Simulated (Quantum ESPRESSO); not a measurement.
# Carriers in GaAs (3C polytype, cell built by hand), part 3 of 6

Aim: where do the bands of GaAs (3C polytype, cell built by hand) have their extrema, how heavy are electrons and holes, and what Seebeck coefficient follows?

Quantum ESPRESSO 7.5; DFT PBEsol, scalar-relativistic, plane waves, GBRV ultrasoft pseudopotentials.

So far, gap on the ground-state mesh (eV): step 2 (a first look on a coarse mesh) 0.446; step 3 (relaxation) 0.442. The relaxed cell has a = 5.656 Å (conventional setting).

## Step 4: Ground state

The self-consistent density of the unstrained cell, on which its band runs build.

Input file scf.in:

```
&CONTROL
  calculation = 'scf'
  prefix      = 'x'
  outdir      = './tmp'
  pseudo_dir  = './pseudo'
  tprnfor     = .true.
  tstress     = .true.
/
&SYSTEM
  ibrav       = 0
  nat         = 2
  ntyp        = 2
  ecutwfc     = 45.0
  ecutrho     = 270.0
  occupations = 'fixed'
  nbnd        = 14
/
&ELECTRONS
  conv_thr         = 1.0d-12
  mixing_beta      = 0.7
  electron_maxstep = 100
/
ATOMIC_SPECIES
 Ga     69.7230  Ga.upf
 As     74.9216  As.upf
CELL_PARAMETERS angstrom
     0.000000000    2.828000688    2.828000688
     2.828000688    0.000000000    2.828000688
     2.828000688    2.828000688    0.000000000
ATOMIC_POSITIONS crystal
 Ga     0.000000000   0.000000000   0.000000000
 As     0.750000000   0.750000000   0.750000000
K_POINTS automatic
 10 10 10 0 0 0
```

Launch:

```console
> OMP_NUM_THREADS=1 mpirun -n 4 pw.x -nk 4 -in scf.in > scf.out
```

What it wrote:

```text
[banner, memory and clock lines left out]
Program PWSCF v.7.5

     Message from routine setup:
     using ibrav=0 with symmetry is DISCOURAGED, use correct ibrav instead

     G-vector sticks info

     bravais-lattice index     =            0
     lattice parameter (alat)  =       7.5578  a.u.
     unit-cell volume          =     305.2566 (a.u.)^3
     number of atoms/cell      =            2
     number of atomic types    =            2
     number of electrons       =        24.00
     number of Kohn-Sham states=           14
     kinetic-energy cutoff     =      45.0000  Ry
     charge density cutoff     =     270.0000  Ry
     scf convergence threshold =      1.0E-12
     mixing beta               =       0.7000
     number of iterations used =            8  plain     mixing
     Exchange-correlation= SLA  PW   PSX  PSC
                           (   1   4  10   8   0   0   0)

     celldm(1)=   7.557765  celldm(2)=   0.000000  celldm(3)=   0.000000
     celldm(4)=   0.000000  celldm(5)=   0.000000  celldm(6)=   0.000000

     crystal axes: (cart. coord. in units of alat)
               a(1) = (   0.000000   0.707107   0.707107 )
               a(2) = (   0.707107   0.000000   0.707107 )
               a(3) = (   0.707107   0.707107   0.000000 )

     reciprocal axes: (cart. coord. in units 2 pi/alat)
               b(1) = ( -0.707107  0.707107  0.707107 )
               b(2) = (  0.707107 -0.707107  0.707107 )
               b(3) = (  0.707107  0.707107 -0.707107 )

     PseudoPot. # 1 for Ga read from file:
     ./pseudo/Ga.upf
     Pseudo is Ultrasoft + core correction, Zval = 19.0
     Using radial grid of  871 points,  6 beta functions with:
                l(1) =   0
                l(2) =   0
                l(3) =   1
                l(4) =   1
                l(5) =   2
                l(6) =   2
     Q(r) pseudized with  8 coefficients,  rinner =    1.250   1.250   1.250
                                                       1.250   1.250

     PseudoPot. # 2 for As read from file:
     ./pseudo/As.upf
     Pseudo is Ultrasoft + core correction, Zval =  5.0
     Using radial grid of  875 points,  6 beta functions with:
                l(1) =   0
                l(2) =   0
                l(3) =   1
                l(4) =   1
                l(5) =   2
                l(6) =   2
     Q(r) pseudized with  8 coefficients,  rinner =    1.300   1.300   1.300
                                                       1.300   1.300

     atomic species   valence    mass     pseudopotential
     Ga               19.00    69.72300     Ga( 1.00)
     As                5.00    74.92160     As( 1.00)

     24 Sym. Ops. (no inversion) found

   Cartesian axes

     site n.     atom                  positions (alat units)
         1        Ga     tau(   1) = (   0.0000000   0.0000000   0.0000000  )
         2        As     tau(   2) = (   1.0606602   1.0606602   1.0606602  )

     number of k points=    47
                       cart. coord. in units 2pi/alat
        k(    1) = (   0.0000000   0.0000000   0.0000000), wk =   0.0020000
        k(    2) = (   0.0707107   0.0707107  -0.0707107), wk =   0.0160000
        k(    3) = (   0.1414214   0.1414214  -0.1414214), wk =   0.0160000
        k(    4) = (   0.2121320   0.2121320  -0.2121320), wk =   0.0160000
        k(    5) = (   0.2828427   0.2828427  -0.2828427), wk =   0.0160000
        k(    6) = (  -0.3535534  -0.3535534   0.3535534), wk =   0.0080000
        k(    7) = (   0.1414214  -0.0000000   0.0000000), wk =   0.0120000
        k(    8) = (   0.2121320   0.0707107  -0.0707107), wk =   0.0480000
        k(    9) = (   0.2828427   0.1414214  -0.1414214), wk =   0.0480000
        k(   10) = (   0.3535534   0.2121320  -0.2121320), wk =   0.0480000
        k(   11) = (  -0.2828427  -0.4242641   0.4242641), wk =   0.0480000
        k(   12) = (  -0.2121320  -0.3535534   0.3535534), wk =   0.0480000
        k(   13) = (  -0.1414214  -0.2828427   0.2828427), wk =   0.0480000
        k(   14) = (  -0.0707107  -0.2121320   0.2121320), wk =   0.0480000
        k(   15) = (   0.0000000  -0.1414214   0.1414214), wk =   0.0240000
        k(   16) = (   0.2828427  -0.0000000   0.0000000), wk =   0.0120000
[...]
k(   40) = (   0.0000000  -0.2828427   0.4242641), wk =   0.0480000
        k(   41) = (  -0.1414214  -0.5656854   0.7071068), wk =   0.0480000
        k(   42) = (  -0.0707107  -0.4949747   0.6363961), wk =   0.0960000
        k(   43) = (   0.0000000  -0.4242641   0.5656854), wk =   0.0480000
        k(   44) = (  -0.7071068   0.1414214   0.0000000), wk =   0.0240000
        k(   45) = (  -0.1414214  -0.4242641   0.7071068), wk =   0.0480000
        k(   46) = (  -0.0707107  -0.3535534   0.6363961), wk =   0.0480000
        k(   47) = (  -0.7071068   0.2828427   0.0000000), wk =   0.0240000

     Dense  grid:    22995 G-vectors     FFT dimensions: (  40,  40,  40)

     Smooth grid:    12387 G-vectors     FFT dimensions: (  36,  36,  36)

     Initial potential from superposition of free atoms

     starting charge      22.9998, renormalised to      24.0000
     Starting wfcs are   16 randomized atomic wfcs

     per-process dynamical memory:    36.1 Mb

     Self-consistent Calculation

     iteration #  1     ecut=    45.00 Ry     beta= 0.70
     Davidson diagonalization with overlap
     ethr =  1.00E-02,  avg # of iterations =  3.1

     total energy              =    -450.65683807 Ry
     estimated scf accuracy    <       6.66591282 Ry

     iteration #  2     ecut=    45.00 Ry     beta= 0.70
     Davidson diagonalization with overlap
     ethr =  1.00E-02,  avg # of iterations =  3.0

     total energy              =    -454.29465383 Ry
     estimated scf accuracy    <       6.54881100 Ry

     iteration #  3     ecut=    45.00 Ry     beta= 0.70
     Davidson diagonalization with overlap
     ethr =  1.00E-02,  avg # of iterations =  2.2

     total energy              =    -455.02892848 Ry
     estimated scf accuracy    <       0.41712376 Ry

     iteration #  4     ecut=    45.00 Ry     beta= 0.70
     Davidson diagonalization with overlap
     ethr =  1.74E-03,  avg # of iterations =  2.1

     total energy              =    -455.00054695 Ry
     estimated scf accuracy    <       0.10683974 Ry

     iteration #  5     ecut=    45.00 Ry     beta= 0.70
     Davidson diagonalization with overlap
     ethr =  4.45E-04,  avg # of iterations =  2.0

     total energy              =    -455.02034429 Ry
     estimated scf accuracy    <       0.00183531 Ry

     iteration #  6     ecut=    45.00 Ry     beta= 0.70
     Davidson diagonalization with overlap
[...]
iteration # 17     ecut=    45.00 Ry     beta= 0.70
     Davidson diagonalization with overlap
     ethr =  1.00E-13,  avg # of iterations =  1.8

     End of self-consistent calculation

          k = 0.0000 0.0000 0.0000 (  1471 PWs)   bands (ev):

   -86.9824 -86.9824 -86.9824  -7.5958  -7.5958  -7.5958  -7.5153  -7.5153
    -5.6089   7.1399   7.1399   7.1399   7.5817  10.8402

          k = 0.0707 0.0707-0.0707 (  1528 PWs)   bands (ev):

   -86.9833 -86.9830 -86.9830  -7.6051  -7.5934  -7.5934  -7.5154  -7.5154
    -5.4906   5.6018   6.9799   6.9799   8.5657  11.0775

          k = 0.1414 0.1414-0.1414 (  1540 PWs)   bands (ev):

   -86.9835 -86.9831 -86.9831  -7.6277  -7.5876  -7.5876  -7.5153  -7.5153
    -5.1510   3.8150   6.6358   6.6358   8.6618  11.5391

          k = 0.2121 0.2121-0.2121 (  1552 PWs)   bands (ev):

   -86.9839 -86.9832 -86.9832  -7.6527  -7.5814  -7.5814  -7.5142  -7.5142
    -4.6426   2.1983   6.3007   6.3007   8.3747  11.7867

          k = 0.2828 0.2828-0.2828 (  1549 PWs)   bands (ev):

   -86.9837 -86.9832 -86.9832  -7.6713  -7.5774  -7.5774  -7.5122  -7.5122
    -4.0999   0.9668   6.0745   6.0745   8.1456  11.7700

          k =-0.3536-0.3536 0.3536 (  1538 PWs)   bands (ev):

   -86.9834 -86.9832 -86.9832  -7.6781  -7.5761  -7.5761  -7.5112  -7.5112
    -3.8330   0.4669   5.9957   5.9957   8.0644  11.7298

          k = 0.1414-0.0000 0.0000 (  1523 PWs)   bands (ev):

   -86.9833 -86.9829 -86.9829  -7.6105  -7.5912  -7.5912  -7.5172  -7.5140
    -5.4512   5.5564   6.6797   6.6797   9.1089  10.3432

          k = 0.2121 0.0707-0.0707 (  1541 PWs)   bands (ev):

   -86.9835 -86.9832 -86.9831  -7.6286  -7.5864  -7.5853  -7.5189  -7.5128
    -5.1852   4.2149   6.2793   6.3376   9.4928  10.4278

          k = 0.2828 0.1414-0.1414 (  1553 PWs)   bands (ev):

   -86.9836 -86.9833 -86.9833  -7.6509  -7.5812  -7.5788  -7.5192  -7.5115
    -4.7297   2.6612   5.8935   5.9534   9.2813  11.0733

          k = 0.3536 0.2121-0.2121 (  1559 PWs)   bands (ev):

   -86.9838 -86.9834 -86.9834  -7.6697  -7.5769  -7.5744  -7.5173  -7.5104
    -4.1821   1.3347   5.4811   5.7814   9.0301  11.3736

          k =-0.2828-0.4243 0.4243 (  1543 PWs)   bands (ev):

   -86.9835 -86.9833 -86.9832  -7.6793  -7.5749  -7.5729  -7.5142  -7.5107
    -3.7858   0.5723   5.2034   5.7880   8.8932  11.4504

          k =-0.2121-0.3536 0.3536 (  1551 PWs)   bands (ev):

   -86.9836 -86.9833 -86.9833  -7.6769  -7.5748  -7.5741  -7.5131  -7.5124
    -3.8788   0.7414   5.1050   5.9671   8.9053  11.6075

          k =-0.1414-0.2828 0.2828 (  1562 PWs)   bands (ev):

   -86.9838 -86.9835 -86.9833  -7.6631  -7.5783  -7.5770  -7.5161  -7.5125
    -4.3661   1.7385   5.2122   6.2851   9.0585  11.8632

          k =-0.0707-0.2121 0.2121 (  1557 PWs)   bands (ev):

   -86.9837 -86.9834 -86.9834  -7.6417  -7.5846  -7.5816  -7.5175  -7.5134
    -4.9000   3.1563   5.5516   6.6684   9.2725  11.5540

          k = 0.0000-0.1414 0.1414 (  1538 PWs)   bands (ev):

   -86.9834 -86.9831 -86.9831  -7.6193  -7.5908  -7.5879  -7.5169  -7.5143
    -5.2984   4.6164   6.1872   6.9686   9.1631  10.9822

          k = 0.2828-0.0000 0.0000 (  1535 PWs)   bands (ev):

   -86.9834 -86.9831 -86.9831  -7.6436  -7.5790  -7.5790  -7.5231  -7.5106
    -4.9979   3.8442   5.8365   5.8365   9.3877  10.3752

          k = 0.3536 0.0707-0.0707 (  1551 PWs)   bands (ev):

[...]
k = 0.4243 0.1414-0.1414 (  1567 PWs)   bands (ev):

[...]
k =-0.2121-0.4950 0.4950 (  1559 PWs)   bands (ev):

[...]
k =-0.1414-0.4243 0.4243 (  1555 PWs)   bands (ev):

[...]
k =-0.0707-0.3536 0.3536 (  1556 PWs)   bands (ev):

[...]
k = 0.0000-0.2828 0.2828 (  1554 PWs)   bands (ev):

[...]
k = 0.4243 0.0000-0.0000 (  1572 PWs)   bands (ev):

[...]
k = 0.4950 0.0707-0.0707 (  1565 PWs)   bands (ev):

[...]
k =-0.1414-0.5657 0.5657 (  1560 PWs)   bands (ev):

[...]
k =-0.0707-0.4950 0.4950 (  1563 PWs)   bands (ev):

[...]
k =-0.0000-0.4243 0.4243 (  1554 PWs)   bands (ev):

[...]
k = 0.5657-0.0000 0.0000 (  1584 PWs)   bands (ev):

[...]
k =-0.0707-0.6364 0.6364 (  1567 PWs)   bands (ev):

[...]
k = 0.0000-0.5657 0.5657 (  1558 PWs)   bands (ev):

[...]
k =-0.7071 0.0000 0.0000 (  1588 PWs)   bands (ev):

[...]
k = 0.2828 0.1414 0.0000 (  1549 PWs)   bands (ev):

[...]
k = 0.3536 0.2121-0.0707 (  1555 PWs)   bands (ev):

[...]
k =-0.2828-0.4243 0.5657 (  1561 PWs)   bands (ev):

[...]
k =-0.2121-0.3536 0.4950 (  1548 PWs)   bands (ev):

[...]
k = 0.4243 0.1414-0.0000 (  1561 PWs)   bands (ev):

[...]
k =-0.2121-0.4950 0.6364 (  1562 PWs)   bands (ev):

[...]
k =-0.1414-0.4243 0.5657 (  1552 PWs)   bands (ev):

[...]
k =-0.0707-0.3536 0.4950 (  1554 PWs)   bands (ev):

[...]
k = 0.0000-0.2828 0.4243 (  1556 PWs)   bands (ev):

   -86.9836 -86.9835 -86.9833  -7.6782  -7.5716  -7.5657  -7.5217  -7.5114
[...]
k =-0.1414-0.5657 0.7071 (  1558 PWs)   bands (ev):

   -86.9837 -86.9835 -86.9834  -7.6982  -7.5564  -7.5525  -7.5343  -7.5049
[...]
k =-0.0707-0.4950 0.6364 (  1566 PWs)   bands (ev):

   -86.9838 -86.9837 -86.9834  -7.6992  -7.5594  -7.5513  -7.5309  -7.5072
[...]
k = 0.0000-0.4243 0.5657 (  1564 PWs)   bands (ev):

   -86.9838 -86.9836 -86.9834  -7.6946  -7.5645  -7.5538  -7.5257  -7.5108
    -3.1681   0.5688   3.2085   4.6710   9.8459  12.5160

          k =-0.7071 0.1414 0.0000 (  1564 PWs)   bands (ev):

   -86.9838 -86.9836 -86.9834  -7.7058  -7.5518  -7.5484  -7.5361  -7.5042
    -3.0711   0.3558   4.1103   4.1755   9.2334   9.4624

          k =-0.1414-0.4243 0.7071 (  1562 PWs)   bands (ev):

   -86.9837 -86.9836 -86.9834  -7.6929  -7.5655  -7.5543  -7.5265  -7.5098
    -3.3130   0.7446   3.5196   4.4595  10.9657  11.2780

          k =-0.0707-0.3536 0.6364 (  1566 PWs)   bands (ev):

   -86.9838 -86.9837 -86.9834  -7.6948  -7.5656  -7.5524  -7.5254  -7.5111
    -3.1330   0.5567   3.3756   4.2346  11.1214  11.7183

          k =-0.7071 0.2828 0.0000 (  1572 PWs)   bands (ev):

   -86.9839 -86.9837 -86.9835  -7.6983  -7.5624  -7.5502  -7.5282  -7.5095
    -3.0377   0.4642   3.6470   3.8178  10.9709  11.1320

     highest occupied, lowest unoccupied level (ev):     7.1399    7.5817

!    total energy              =    -455.02135324 Ry
     estimated scf accuracy    <          5.4E-13 Ry

     The total energy is the sum of the following terms:
     one-electron contribution =    -407.23051059 Ry
     hartree contribution      =     211.35112028 Ry
     xc contribution           =     -79.30740057 Ry
     ewald contribution        =    -179.83456236 Ry

     convergence has been achieved in  17 iterations

     Forces acting on atoms (cartesian axes, Ry/au):

     atom    1 type  1   force =     0.00000000    0.00000000   -0.00000000
     atom    2 type  2   force =     0.00000000    0.00000000   -0.00000000

     Total force =     0.000000     Total SCF correction =     0.000000

     Computing stress (Cartesian axis) and pressure

          total   stress  (Ry/bohr**3)                   (kbar)     P=        0.02
   0.00000015  -0.00000000   0.00000000            0.02       -0.00        0.00
  -0.00000000   0.00000015  -0.00000000           -0.00        0.02       -0.00
   0.00000000  -0.00000000   0.00000015            0.00       -0.00        0.02

     XML data file, charge density, pseudopotentials, collected wavefunctions
```

Elapsed: 10 s, on 4 MPI ranks of Arm Neoverse V2, shared host; peak memory 0.08 GiB.

At this level the gap is 0.44 eV on the k-mesh of the self-consistent run, which can miss the band edges.

(Part 3 of 6 ends here.)

[Launcher and loader lines and one remark on files are left out of these logs.]

[Logs are printed without paths, hosts, clocks, repeated set-up lines and the standing remarks that a program may print on its own settings, such as how far it seeks lower states.]

[Hosts, paths, dates, database ids (printed as entryN), source tags and the programs' standing remarks are cut or masked in the printed files.]
